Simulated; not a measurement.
# Stack of 1T-CrSe2 under Sc2CCl2 MXene, upper layer turned by 180° in a perpendicular field, part 3 of 4

What dipole does a perpendicular field induce in the stack of 1T-CrSe2 under Sc2CCl2 MXene, upper layer turned by 180°? A positive field points along +c.

Plane-wave DFT, PBE+U-D3(BJ), built-in PAW (the session's first sound run).

So far, work function, upper face (eV): step 3 (atoms held, field 0) 5.75.

In doubt: Bader basins on short bonds can need a finer grid (step 8), which would bear on Bader charges.

### 7. Atoms held, field 0.25 V/Å

Input file input.yaml:

```yaml
crystal:
  lattice:
    - [3.4340549613, 0.0, 0.0]
    - [-1.7170274806, 2.9739788344, 0.0]
    - [0.0, 0.0, 30.0120540588]
  atoms:
    - { symbol: Se, position: [0.6666666667, 0.3333333333, 0.2998795078], spin: -0.25 }
    - { symbol: Cr, position: [0.0, 0.0, 0.3524957388], spin: 2.82 }
    - { symbol: Se, position: [0.3333333333, 0.6666666667, 0.4041979388], spin: -0.24 }
    - { symbol: Cl, position: [0.0, 0.0, 0.5081387936] }
    - { symbol: Sc, position: [0.6666666667, 0.3333333333, 0.5632642517] }
    - { symbol: C, position: [0.3333333333, 0.6666666667, 0.603995822] }
    - { symbol: Sc, position: [0.0, 0.0, 0.6447178787] }
    - { symbol: Cl, position: [0.6666666667, 0.3333333333, 0.7001204922] }
magnetization:
  spin_polarized: true
kpoints:
  mp_grid: { grid: [18, 18, 1] }
  band_path:
    path: [[0, 0, 0], [0.5, 0, 0], [0.33333333, 0.33333333, 0], [0, 0, 0]]
    npoints: 16
hamiltonian:
  xc: pbe
  dispersion: d3bj
  hubbard: { sites: [{ species: Cr, l: d, u_eff: 2.0 }] }
scf:
  occupations: { method: fermi_dirac, width: 0.05 }
  convergence: { dr2_threshold: 1.0e-10 }
efield:
  axis: 3
  dipole_correction: true
  ramp_position: 0.9574
  ramp_width: 0.0793
  amplitude: 0.25
output:
  write_potential: true
  write_density: true
  volumetric_format: npy
```

On the command line:

```console
> dft run input.yaml --threads 4 --pin off --max-ram 12288MiB --backend cpu --events-out ev --progress --plain --runs-dir out
```

Numbers of over 12 decimals in the logs are rounded to 6 here.

Log:

```text
[...]
Crystal: 8 atoms, lattice volume = 306.507 Å³
Basis set: ecut = 420 eV, 5969 PW (Γ)
Bands: 54, of which v1, the nominal top of the filled ones, is band 43 counted from 1 (42 counted from 0)
Symmetry: 6 space group operations
k-points: 37 of 324 (time reversal used)
[...]
Starting moments: Σ|m| = 3.31 μB on 3 of 8 sites
[...]
k-point 1 ↑: bands = [... 39 lower, 0.0430, 0.5564, 0.9348, 1.0064, 2.3189, 2.4781, 3.4785, 3.5823, ... 7 higher]
  k-point 2 ↑: bands = [... 39 lower, 0.1668, 0.5583, 0.7444, 0.9377, 1.9059, 2.3990, 3.3100, 3.5559, ... 7 higher]
  k-point 36 ↓: bands = [... 39 lower, -0.4373, -0.4338, 0.5125, 4.0521, 4.3326, 4.3340, 4.6449, 4.6506, ... 7 higher]
Occupation matrices written to <dir>
[key lines of the parts left out:]
SCF converged after 32 iterations
Magnetization: 2.4624 μB (44.2312 up, 41.7688 down)
Free energy (F): -21007.572904 eV
Fermi energy:    1.121169 eV
Dipole field:    D = 0.113904 V/Å  (p = 0.192938 e·Å, saw-weighted, corrected)
```

Run time: 74 s. Hardware: 4 threads of AMD EPYC 9R14 (Zen 4), shared host; peak memory 1.9 GiB; 4.8 min of CPU time.

The dipole is 0.193 e·Å, 0.186 e·Å from its value without field.

### 8. Single point, field -0.25 V/Å

input.yaml: that of step 7 with these lines changed.

```diff
@@ -33,4 +33,6 @@
   ramp_width: 0.0793
-  amplitude: 0.25
+  amplitude: -0.25
 output:
+  dos: { projected: true, e_range: [-6, 5] }
+  bader: true
   write_potential: true
@@ -38 +40,2 @@
   volumetric_format: npy
+  elf: true
```

Log:

```text
[...]
Crystal: 8 atoms, lattice volume = 306.507 Å³
Basis set: ecut = 420 eV, 5969 PW (Γ)
Bands: 54, of which v1, the nominal top of the filled ones, is band 43 counted from 1 (42 counted from 0)
Symmetry: 6 space group operations
k-points: 37 of 324 (time reversal used)
[...]
Starting moments: Σ|m| = 3.31 μB on 3 of 8 sites
[...]
0     Se     -0.5321     0.0006    -0.2883
     1     Cr      1.0977     0.0013     3.0216
     2     Se     -0.5537     0.0007    -0.2724
     3     Cl     -0.7085     0.0002    -0.0034
     4     Sc      1.7414     0.0005     0.0001
     5      C     -2.0686     0.0006    -0.0007
     6     Sc      1.7380     0.0005    -0.0002
     7     Cl     -0.7142     0.0002    -0.0001
  estimated error of the sums over rays = 7.2e-4 e
[key lines of the parts left out:]
SCF converged after 30 iterations
Magnetization: 2.4567 μB (44.2284 up, 41.7716 down)
Free energy (F): -21007.568166 eV
Fermi energy:    1.421207 eV
Dipole field:    D = -0.098810 V/Å  (p = -0.167372 e·Å, saw-weighted, corrected)
```

Run time: 87 s. Hardware: 4 threads; peak memory 1.9 GiB.

The dipole is -0.167 e·Å, -0.175 e·Å from its value without field.

### 9. Response, atoms held

This step: plane-wave DFT, PBE+U-D3(BJ), built-in PAW; response to a field along the normal, atoms held.

The dipoles give the slope, and the difference of two potentials shows where the field is screened.

This step gave:

```yaml
equivalent_conductor_thickness_p_eps_0ae: 12.65 Å
distance_between_the_outer_atoms: 12.01 Å
```

Table of dipole of the cell by applied field:

| applied field (V/Å) | dipole of the cell (e·Å) |
| --- | --- |
| -0.250 | -0.167 |
| -0.030 | -0.0139 |
| 0.000 | 0.00739 |
| 0.030 | 0.0289 |
| 0.150 | 0.117 |
| 0.250 | 0.193 |

Total moment against applied field:

| applied field (V/Å) | total moment (μB) |
| --- | --- |
| -0.250 | 2.46 |
| -0.030 | 2.46 |
| 0.000 | 2.46 |
| 0.030 | 2.46 |
| 0.150 | 2.46 |
| 0.250 | 2.46 |

Local field over the applied field, running mean. From the potentials at -0.03 and 0.03 V/Å; running mean over 2.5 Å. Local field over applied field against z:

| z (Å) | local field over applied field |
| --- | --- |
| 5 | 0.996 |
| 6 | 0.963 |
| 7 | 0.790 |
| 8 | 0.451 |
| 9 | 0.136 |
| 10 | 0.0329 |
| 11 | 0.0284 |
| 12 | 0.0780 |
| 13 | 0.224 |
| 14 | 0.279 |
| 15 | 0.196 |
| 16 | 0.112 |
| 17 | 0.0765 |
| 18 | 0.0461 |
| 19 | 0.109 |
| 20 | 0.151 |
| 21 | 0.269 |
| 22 | 0.559 |
| 23 | 0.870 |
| 24 | 0.984 |
| 25 | 0.999 |

The induced electron density oscillates, so the rows of the table below give means over windows of 3.2 Å about each position, cut where the curve ends. Its maxima inside the range that stand out by 2 % of the span (Å: e/Å³ per V/Å): 7.9: 0.00363, 11.1: 4.9e-4, 14.5: 0.00204, 17.0: 0.00128, 18.3: -7.2e-5, 20.1: 0.00149. Its minima: 10.1: -8.7e-4, 13.1: -0.00215, 16.1: -9.6e-4, 18.1: -3.2e-4, 19.3: -0.00172, 21.8: -0.00380.

Electrons, planar mean, per unit field. The induced electron density by z; means over each step:

| z (Å) | induced electron density (e/Å³ per V/Å) |
| --- | --- |
| 5.63 | 3.0e-4 |
| 8.83 | 0.00133 |
| 12.03 | -6.1e-4 |
| 15.23 | 4.9e-4 |
| 18.43 | -1.5e-4 |
| 21.63 | -0.00130 |
| 24.83 | -6.4e-5 |

By hand: between -0.03 and 0.03 V/Å the dipole changes by 0.04285 e·Å, a slope of 0.7142 e·Å²/V. A perfect conductor of thickness t has p = ε₀AEt, so t = 180.95 × 0.7142 / 10.213 = 12.65 Å (e/ε₀ = 180.95 V·Å, A in Å²).

The induced dipole is that of a conductor 12.65 Å thick.

### 10. Relaxing in the field, field 0.1 V/Å

This step: plane-wave DFT, PBE+U-D3(BJ), built-in PAW.

Now the atoms may follow the field. A weak field makes forces of meV/Å to tens of meV/Å, so the force tolerance is set well below the usual one.

input.yaml: that of step 8 with these lines changed.

```diff
@@ -17,6 +17,3 @@
 kpoints:
-  mp_grid: { grid: [18, 18, 1] }
-  band_path:
-    path: [[0, 0, 0], [0.5, 0, 0], [0.33333333, 0.33333333, 0], [0, 0, 0]]
-    npoints: 16
+  mp_grid: { grid: [12, 12, 1] }
 hamiltonian:
@@ -33,6 +30,7 @@
   ramp_width: 0.0793
-  amplitude: -0.25
+  amplitude: 0.1
+relax:
+  f_tol: 0.001
+  max_steps: 60
 output:
-  dos: { projected: true, e_range: [-6, 5] }
-  bader: true
   write_potential: true
@@ -40,2 +38 @@
   volumetric_format: npy
-  elf: true
```

Log:

```text
[...]
Crystal: 8 atoms, lattice volume = 306.507 Å³
Basis set: ecut = 420 eV, 5969 PW (Γ), exchange–correlation on 48×48×432 points (8 copies of the dense FFT grid, shifted against one another)
Bands: 54, of which v1, the nominal top of the filled ones, is band 43 counted from 1 (42 counted from 0)
Symmetry: 6 space group operations
k-points: 19 of 144 (time reversal used)
[...]
Starting moments: Σ|m| = 3.31 μB on 3 of 8 sites
[...]
SCF iter   1: F=—  HF=-21016.819315 eV  |F-HF|=—  |Δ(HF+E_count)|=         —  Δρ=9.40e-2 (↑9.40e-2 ↓3.83e-2)  dr2=2.51e2  dr2_m=2.92e0  M=0.193 μB ∫|m|=1.442 μB  β_m=0.30  ethr=3.10e-3  p=0.080 e·Å  D=4.72e-2 V/Å  ΔV_dip=-1.42 eV  dr2_dipole=6.49e1  V_vac-E_F(+/−)=6.71/5.44 eV  ⟨swp⟩=7.7  Hψ=7990  notcnv=0
[...]
SCF iter  32: F=-21007.552964 eV  HF=-21007.552964 eV  |F-HF|=5.09e-11  |Δ(HF+E_count)|=  3.64e-12  Δρ=3.77e-8 (↑3.77e-8 ↓2.74e-8)  dr2=1.63e-11  dr2_m=3.35e-13  M=2.415 μB ∫|m|=3.863 μB  ethr=1.00e-12  p=0.081 e·Å  D=4.76e-2 V/Å  ΔV_dip=-1.43 eV  dr2_dipole=1.68e-13  V_vac-E_F(+/−)=6.47/5.21 eV  ⟨swp⟩=6.6  Hψ=7872  notcnv=0
[...]
SCF 1 converged in 32 iterations: F = -21007.552964 eV  dr2 = 1.63e-11
[...]
relax step   1: F+E_penalty+E_count = -21007.55296360 eV  Δ(F+E_penalty+E_count) = +0.000e0 eV  max|allowed force component| = 4.390e-2 eV/Å  Δτ_max = 0.0000 Å  (32 SCF iters, accepted)
[...]
SCF iter  13: F=-21007.553016 eV  HF=-21007.553016 eV  |F-HF|=1.46e-11  |Δ(HF+E_count)|=  5.09e-11  Δρ=8.91e-8 (↑8.91e-8 ↓8.77e-8)  dr2=6.37e-11  dr2_m=4.95e-13  M=2.415 μB ∫|m|=3.863 μB  ethr=1.00e-12  p=0.083 e·Å  D=4.88e-2 V/Å  ΔV_dip=-1.46 eV  dr2_dipole=2.16e-11  V_vac-E_F(+/−)=6.44/5.21 eV  ⟨swp⟩=6.4  Hψ=8866  notcnv=0
[...]
SCF 2 converged in 13 iterations: F = -21007.553016 eV  dr2 = 6.37e-11
relax step   2: F+E_penalty+E_count = -21007.55301611 eV  Δ(F+E_penalty+E_count) = -5.250e-5 eV  max|allowed force component| = 2.782e-2 eV/Å  Δτ_max = 0.0058 Å  (13 SCF iters, accepted)
SCF iter   1: F=—  HF=-21007.553041 eV  |F-HF|=—  |Δ(HF+E_count)|=         —  Δρ=9.41e-5 (↑9.41e-5 ↓8.03e-5)  dr2=4.19e-5  dr2_m=1.32e-5  M=2.415 μB ∫|m|=3.863 μB  β_m=1.00  ethr=6.22e-7  p=0.083 e·Å  D=4.88e-2 V/Å  ΔV_dip=-1.46 eV  dr2_dipole=9.23e-6  V_vac-E_F(+/−)=6.44/5.21 eV  ⟨swp⟩=3.2  Hψ=3739  notcnv=0  defer=134
[...]
SCF iter  12: F=-21007.553038 eV  HF=-21007.553038 eV  |F-HF|=8.00e-11  |Δ(HF+E_count)|=  6.91e-11  Δρ=5.95e-8 (↑5.95e-8 ↓5.48e-8)  dr2=1.50e-11  dr2_m=1.83e-12  M=2.415 μB ∫|m|=3.863 μB  ethr=1.00e-12  p=0.082 e·Å  D=4.84e-2 V/Å  ΔV_dip=-1.45 eV  dr2_dipole=5.75e-14  V_vac-E_F(+/−)=6.45/5.21 eV  ⟨swp⟩=6.1  Hψ=8712  notcnv=0
[...]
SCF 3 converged in 12 iterations: F = -21007.553038 eV  dr2 = 1.50e-11
relax step   3: F+E_penalty+E_count = -21007.55303770 eV  Δ(F+E_penalty+E_count) = -2.160e-5 eV  max|allowed force component| = 7.803e-3 eV/Å  Δτ_max = 0.0024 Å  (12 SCF iters, accepted)
[...]
relax step   4: F+E_penalty+E_count = -21007.55303983 eV  Δ(F+E_penalty+E_count) = -2.124e-6 eV  max|allowed force component| = 3.107e-3 eV/Å  Δτ_max = 0.0010 Å  (11 SCF iters, accepted)
SCF iter   1: F=—  HF=-21007.553051 eV  |F-HF|=—  |Δ(HF+E_count)|=         —  Δρ=2.93e-5 (↑2.93e-5 ↓2.48e-5)  dr2=2.99e-6  dr2_m=1.44e-6  M=2.415 μB ∫|m|=3.863 μB  β_m=1.00  ethr=3.47e-8  p=0.082 e·Å  D=4.84e-2 V/Å  ΔV_dip=-1.45 eV  dr2_dipole=2.10e-8  V_vac-E_F(+/−)=6.45/5.21 eV  ⟨swp⟩=2.4  Hψ=3679  notcnv=0  defer=133
[...]
SCF iter  10: F=-21007.553040 eV  HF=-21007.553040 eV  |F-HF|=1.82e-11  |Δ(HF+E_count)|=  1.31e-10  Δρ=1.04e-7 (↑1.04e-7 ↓1.03e-7)  dr2=5.22e-11  dr2_m=7.04e-13  M=2.415 μB ∫|m|=3.863 μB  ethr=1.00e-12  p=0.082 e·Å  D=4.84e-2 V/Å  ΔV_dip=-1.45 eV  dr2_dipole=8.34e-13  V_vac-E_F(+/−)=6.45/5.21 eV  ⟨swp⟩=5.2  Hψ=9655  notcnv=0
[...]
SCF 5 converged in 10 iterations: F = -21007.553040 eV  dr2 = 5.22e-11
relax step   5: F+E_penalty+E_count = -21007.55304009 eV  Δ(F+E_penalty+E_count) = -2.607e-7 eV  max|allowed force component| = 8.725e-4 eV/Å  Δτ_max = 0.0006 Å  (10 SCF iters, accepted)
[...]
the search or the solves at the SCF's close may have found levels that the self-consistency loop had missed (the run counts none). By its estimate they hold under 1e-12 electrons; where the run keeps them, the occupations were computed again with them
the band table was solved once a step of the walk had ended and its energy, with any forces and stress, was formed, with the checks that follow a solve (8650 applications of the Hamiltonian). They found nothing against the state; the energy, forces and stress were not computed again (output.eigenvalues in the input reference)
[...]
SCF converged after 10 iterations
Stability not checked: this state was not tested for a lower state beside it, because the mixer in use, unlike msr1, does not test its closes by its own steps (another_mixer; see scf.mixing.algorithm and scf.lower_state_search)
Magnetization: 2.4153 μB (44.2076 up, 41.7924 down)
Absolute magnetization: 3.8319 μB (∫|ρ↑−ρ↓|, with the PAW one-centre terms)
[...]
Per-site moments (μB) at R_I (Å): [(-0.249689, 1.045603), (2.820034, 1.038470), (-0.241542, 1.038470), (-0.00320167, 1.065649), (5.2925629312421116e-5, 0.960466), (-0.000973982, 0.960466), (-0.000317996, 0.961295), (-5.891143912954064e-5, 1.066616)]
Free energy (F): -21007.553040 eV
[...]
Internal energy: -21007.539236 eV  (E = F + TS)
E sigma→0 (E₀):  -21007.546138 eV
Entropy (-TS):   -0.013804 eV (-1.726 meV/atom)
Fermi energy:    1.173611 eV
Dipole field:    D = 0.048419 V/Å  (p = 0.082015 e·Å, saw-weighted, corrected)
Work function:   not extracted (applied field tilts the vacuum); planar V_es + V_field profile in the machine report
[...]
--- Forces (eV/Å), atoms counted from 1 ---
  atom   1  Se    -0.00000000     0.00000000    -0.00056916
  atom   2  Cr    -0.00000000     0.00000000     0.00087332
  atom   3  Se     0.00000000    -0.00000000    -0.00019281
  atom   4  Cl    -0.00000000     0.00000000    -0.00018361
  atom   5  Sc     0.00000000    -0.00000000     0.00001514
  atom   6  C     -0.00000000     0.00000000     0.00001878
  atom   7  Sc    -0.00000000     0.00000000     0.00010531
  atom   8  Cl     0.00000000    -0.00000000    -0.00006063
  max |Σ_I F_I| component: 6.35e-6 eV/Å
--- Band table (eV; the first three rows and the last of 38) ---
  k-point 0 ↑: bands = [... 39 lower, 0.0215, 0.5743, 1.0247, 1.0247, 2.5833, 2.5833, 3.5183, 3.5183, ... 7 higher]
  k-point 1 ↑: bands = [... 39 lower, 0.1345, 0.6142, 0.8327, 0.9662, 2.2062, 2.5278, 3.3964, 3.6331, ... 7 higher]
  k-point 2 ↑: bands = [... 39 lower, 0.2175, 0.3403, 0.7817, 0.8518, 1.5680, 2.3291, 3.0393, 3.1718, ... 7 higher]
  k-point 18 ↓: bands = [... 39 lower, -0.4229, -0.4106, 0.5020, 4.0386, 4.3222, 4.3223, 4.7000, 4.7067, ... 7 higher]
Occupation matrices written to <dir>
[...]
--- Relaxed structure (5 steps of the walk, 5 accepted, 0 SCFs on fresh bases) ---
  F+E_penalty+E_count = -21007.55304009 eV   max|allowed force component| = 8.725e-4 eV/Å
  atoms:
    - { symbol: Se, position: [0.666667, 0.333333, 0.299791] }
    - { symbol: Cr, position: [1.7320982836412857e-17, -9.251858538489144e-17, 0.352415] }
    - { symbol: Se, position: [0.333333, 0.666667, 0.404108] }
    - { symbol: Cl, position: [1.7354030393517626e-17, -9.251858538489111e-17, 0.508160] }
    - { symbol: Sc, position: [0.666667, 0.333333, 0.563344] }
    - { symbol: C, position: [0.333333, 0.666667, 0.604024] }
    - { symbol: Sc, position: [1.7383840391207577e-17, -9.251858538489083e-17, 0.644831] }
    - { symbol: Cl, position: [0.666667, 0.333333, 0.700137] }
[...]
SCF iter   1: F=—  HF=-21016.461046 eV  |F-HF|=—  |Δ(HF+E_count)|=         —  Δρ=1.04e-1 (↑1.04e-1 ↓3.38e-2)  dr2=2.48e2  dr2_m=5.35e0  M=0.230 μB ∫|m|=1.396 μB  β_m=0.30  ethr=3.10e-3  p=0.080 e·Å  D=4.72e-2 V/Å  ΔV_dip=-1.42 eV  dr2_dipole=6.44e1  V_vac-E_F(+/−)=6.72/5.45 eV  ⟨swp⟩=7.7  Hψ=7970  notcnv=0
[...]
SCF iter  35: F=-21007.553040 eV  HF=-21007.553040 eV  |F-HF|=8.37e-11  |Δ(HF+E_count)|=  1.46e-11  Δρ=3.27e-8 (↑3.27e-8 ↓2.76e-8)  dr2=4.35e-11  dr2_m=1.07e-13  M=2.415 μB ∫|m|=3.863 μB  ethr=1.00e-12  p=0.082 e·Å  D=4.84e-2 V/Å  ΔV_dip=-1.45 eV  dr2_dipole=9.95e-12  V_vac-E_F(+/−)=6.45/5.21 eV  ⟨swp⟩=1.5  Hψ=4372  notcnv=0
[...]
SCF 1 converged in 35 iterations: F = -21007.553040 eV  dr2 = 4.35e-11
[...]
SCF converged after 10 iterations
[...]
Magnetization: 2.4153 μB (44.2076 up, 41.7924 down)
Absolute magnetization: 3.8319 μB (∫|ρ↑−ρ↓|, with the PAW one-centre terms)
[...]
Per-site moments (μB) at R_I (Å): [(-0.249689, 1.045603), (2.820034, 1.038470), (-0.241542, 1.038470), (-0.00320167, 1.065649), (5.2925629312421116e-5, 0.960466), (-0.000973982, 0.960466), (-0.000317996, 0.961295), (-5.891143912954064e-5, 1.066616)]
Free energy (F): -21007.553040 eV
[...]
Internal energy: -21007.539236 eV  (E = F + TS)
E sigma→0 (E₀):  -21007.546138 eV
Entropy (-TS):   -0.013804 eV (-1.726 meV/atom)
Fermi energy:    1.173611 eV
Dipole field:    D = 0.048419 V/Å  (p = 0.082015 e·Å, saw-weighted, corrected)
Work function:   not extracted (applied field tilts the vacuum); planar V_es + V_field profile in the machine report
[...]
--- Forces (eV/Å), atoms counted from 1 ---
  atom   1  Se    -0.00000000     0.00000000    -0.00056916
  atom   2  Cr    -0.00000000     0.00000000     0.00087332
  atom   3  Se     0.00000000    -0.00000000    -0.00019281
  atom   4  Cl    -0.00000000     0.00000000    -0.00018361
  atom   5  Sc     0.00000000    -0.00000000     0.00001514
  atom   6  C     -0.00000000     0.00000000     0.00001878
  atom   7  Sc    -0.00000000     0.00000000     0.00010531
  atom   8  Cl     0.00000000    -0.00000000    -0.00006063
  max |Σ_I F_I| component: 6.35e-6 eV/Å
--- Band table (eV; the first three rows and the last of 38) ---
  k-point 0 ↑: bands = [... 39 lower, 0.0215, 0.5743, 1.0247, 1.0247, 2.5833, 2.5833, 3.5183, 3.5183, ... 7 higher]
  k-point 1 ↑: bands = [... 39 lower, 0.1345, 0.6142, 0.8327, 0.9662, 2.2062, 2.5278, 3.3964, 3.6331, ... 7 higher]
  k-point 2 ↑: bands = [... 39 lower, 0.2175, 0.3403, 0.7817, 0.8518, 1.5680, 2.3291, 3.0393, 3.1718, ... 7 higher]
  k-point 18 ↓: bands = [... 39 lower, -0.4229, -0.4106, 0.5020, 4.0386, 4.3222, 4.3223, 4.7000, 4.7067, ... 7 higher]
--- Relaxed structure (5 steps of the walk, 5 accepted, 0 SCFs on fresh bases) ---
  F+E_penalty+E_count = -21007.55304009 eV   max|allowed force component| = 8.725e-4 eV/Å
  atoms:
    - { symbol: Se, position: [0.666667, 0.333333, 0.299791] }
    - { symbol: Cr, position: [1.7320982836412857e-17, -9.251858538489144e-17, 0.352415] }
    - { symbol: Se, position: [0.333333, 0.666667, 0.404108] }
    - { symbol: Cl, position: [1.7354030393517626e-17, -9.251858538489111e-17, 0.508160] }
    - { symbol: Sc, position: [0.666667, 0.333333, 0.563344] }
    - { symbol: C, position: [0.333333, 0.666667, 0.604024] }
    - { symbol: Sc, position: [1.7383840391207577e-17, -9.251858538489083e-17, 0.644831] }
    - { symbol: Cl, position: [0.666667, 0.333333, 0.700137] }
```

Elapsed: 1.8 min, on 4 threads; peak memory 1.3 GiB; 6.8 min of CPU time.

No atom moved by 0.005 Å in the relaxation.

This step gave:

* energy at zero smearing: -21007.5461 eV
* total moment: 2.415 μB
* site moments: -0.2497, 2.820, -0.2415, -0.003202, 5.29e-5, -9.74e-4, -3.18e-4, -5.89e-5 μB
* dipole along the normal: 0.08202 e·Å

The relaxation took 6 steps and lowered the energy by 7.6e-5 eV; the largest force on the free atoms ends at 8.7e-4 eV/Å.

The dipole is 0.0820 e·Å, 0.0746 e·Å from its value without field.

### 11. Relaxing in the field, field -0.1 V/Å

The opposite sign, again from the field-free geometry; the difference of the two cancels what relaxes without a field.

input.yaml: that of step 10 with these lines changed.

```diff
@@ -30,3 +30,3 @@
   ramp_width: 0.0793
-  amplitude: 0.1
+  amplitude: -0.1
 relax:
```

Log:

```text
[...]
Crystal: 8 atoms, lattice volume = 306.507 Å³
Basis set: ecut = 420 eV, 5969 PW (Γ), exchange–correlation on 48×48×432 points (8 copies of the dense FFT grid, shifted against one another)
Bands: 54, of which v1, the nominal top of the filled ones, is band 43 counted from 1 (42 counted from 0)
Symmetry: 6 space group operations
[...]
- { symbol: Se, position: [0.333333, 0.666667, 0.404056] }
    - { symbol: Cl, position: [1.7383506980460277e-17, -9.251858538489083e-17, 0.508251] }
    - { symbol: Sc, position: [0.666667, 0.333333, 0.563307] }
    - { symbol: C, position: [0.333333, 0.666667, 0.604117] }
    - { symbol: Sc, position: [1.735983022989189e-17, -9.251858538489106e-17, 0.644757] }
    - { symbol: Cl, position: [0.666667, 0.333333, 0.700264] }
[key lines of the parts left out:]
SCF converged after 9 iterations
Magnetization: 2.4137 μB (44.2068 up, 41.7932 down)
Free energy (F): -21007.551455 eV
Fermi energy:    1.277909 eV
Dipole field:    D = -0.038317 V/Å  (p = -0.064904 e·Å, saw-weighted, corrected)
```

The job ended after 1.9 min (4 threads; peak memory 1.3 GiB; 7.4 min of CPU time).

Relaxation path:

| step | energy less that of the first step (eV) | largest force component (eV/Å) |
| --- | --- | --- |
| 1 | 0.0000 | 0.0404 |
| 2 | -0.0001 | 0.0182 |
| 3 | -0.0001 | 0.0059 |
| 4 | -0.0001 | 0.0047 |
| 5 | -0.0001 | 0.0022 |
| 6 | -0.0001 | 0.0000 |
| 6 | -0.0001 | 0.0000 |

Forces are held to the 6 operations that the run works with; a distortion that breaks them can't arise in this run.

Final coordinates:

```xyz
8
Lattice="3.4341 0.0000 0.0000 -1.7170 2.9740 0.0000 0.0000 0.0000 30.0121" Properties=species:S:1:pos:R:3
Se    1.7170    0.9913    8.9956
Cr    0.0000    0.0000   10.5740
Se    0.0000    1.9827   12.1266
Cl    0.0000    0.0000   15.2537
Sc    1.7170    0.9913   16.9060
C     0.0000    1.9827   18.1308
Sc    0.0000    0.0000   19.3505
Cl    1.7170    0.9913   21.0164
```

This step gave:

```yaml
energy_at_zero_smearing: -21007.5449 eV
total_moment: 2.414 μB
site_moments: -0.2507, 2.820, -0.2415, -0.002838, 7.08e-5, -7.32e-4, -2.33e-4, -4.07e-5 μB
dipole_along_the_normal: -0.06490 e·Å
```

The relaxation took 7 steps and lowered the energy by 1.0e-4 eV; the largest force on the free atoms ends at 4.7e-5 eV/Å.

The dipole is -0.0649 e·Å, -0.0723 e·Å from its value without field.

(Part 3 of 4 ends here.)

[Logs are printed without paths, hosts, clocks, repeated set-up lines and the standing remarks that a program may print on its own settings, such as how far it seeks lower states.]

[Hosts, paths, dates, database ids (printed as entryN), source tags and the programs' standing remarks are cut or masked in the printed files.]

[Maps of the electrostatic potential energy from the program leave out the sawtooth potential of an applied field or a dipole correction, so their vacuum need not be flat; planar profiles and work functions include it.]
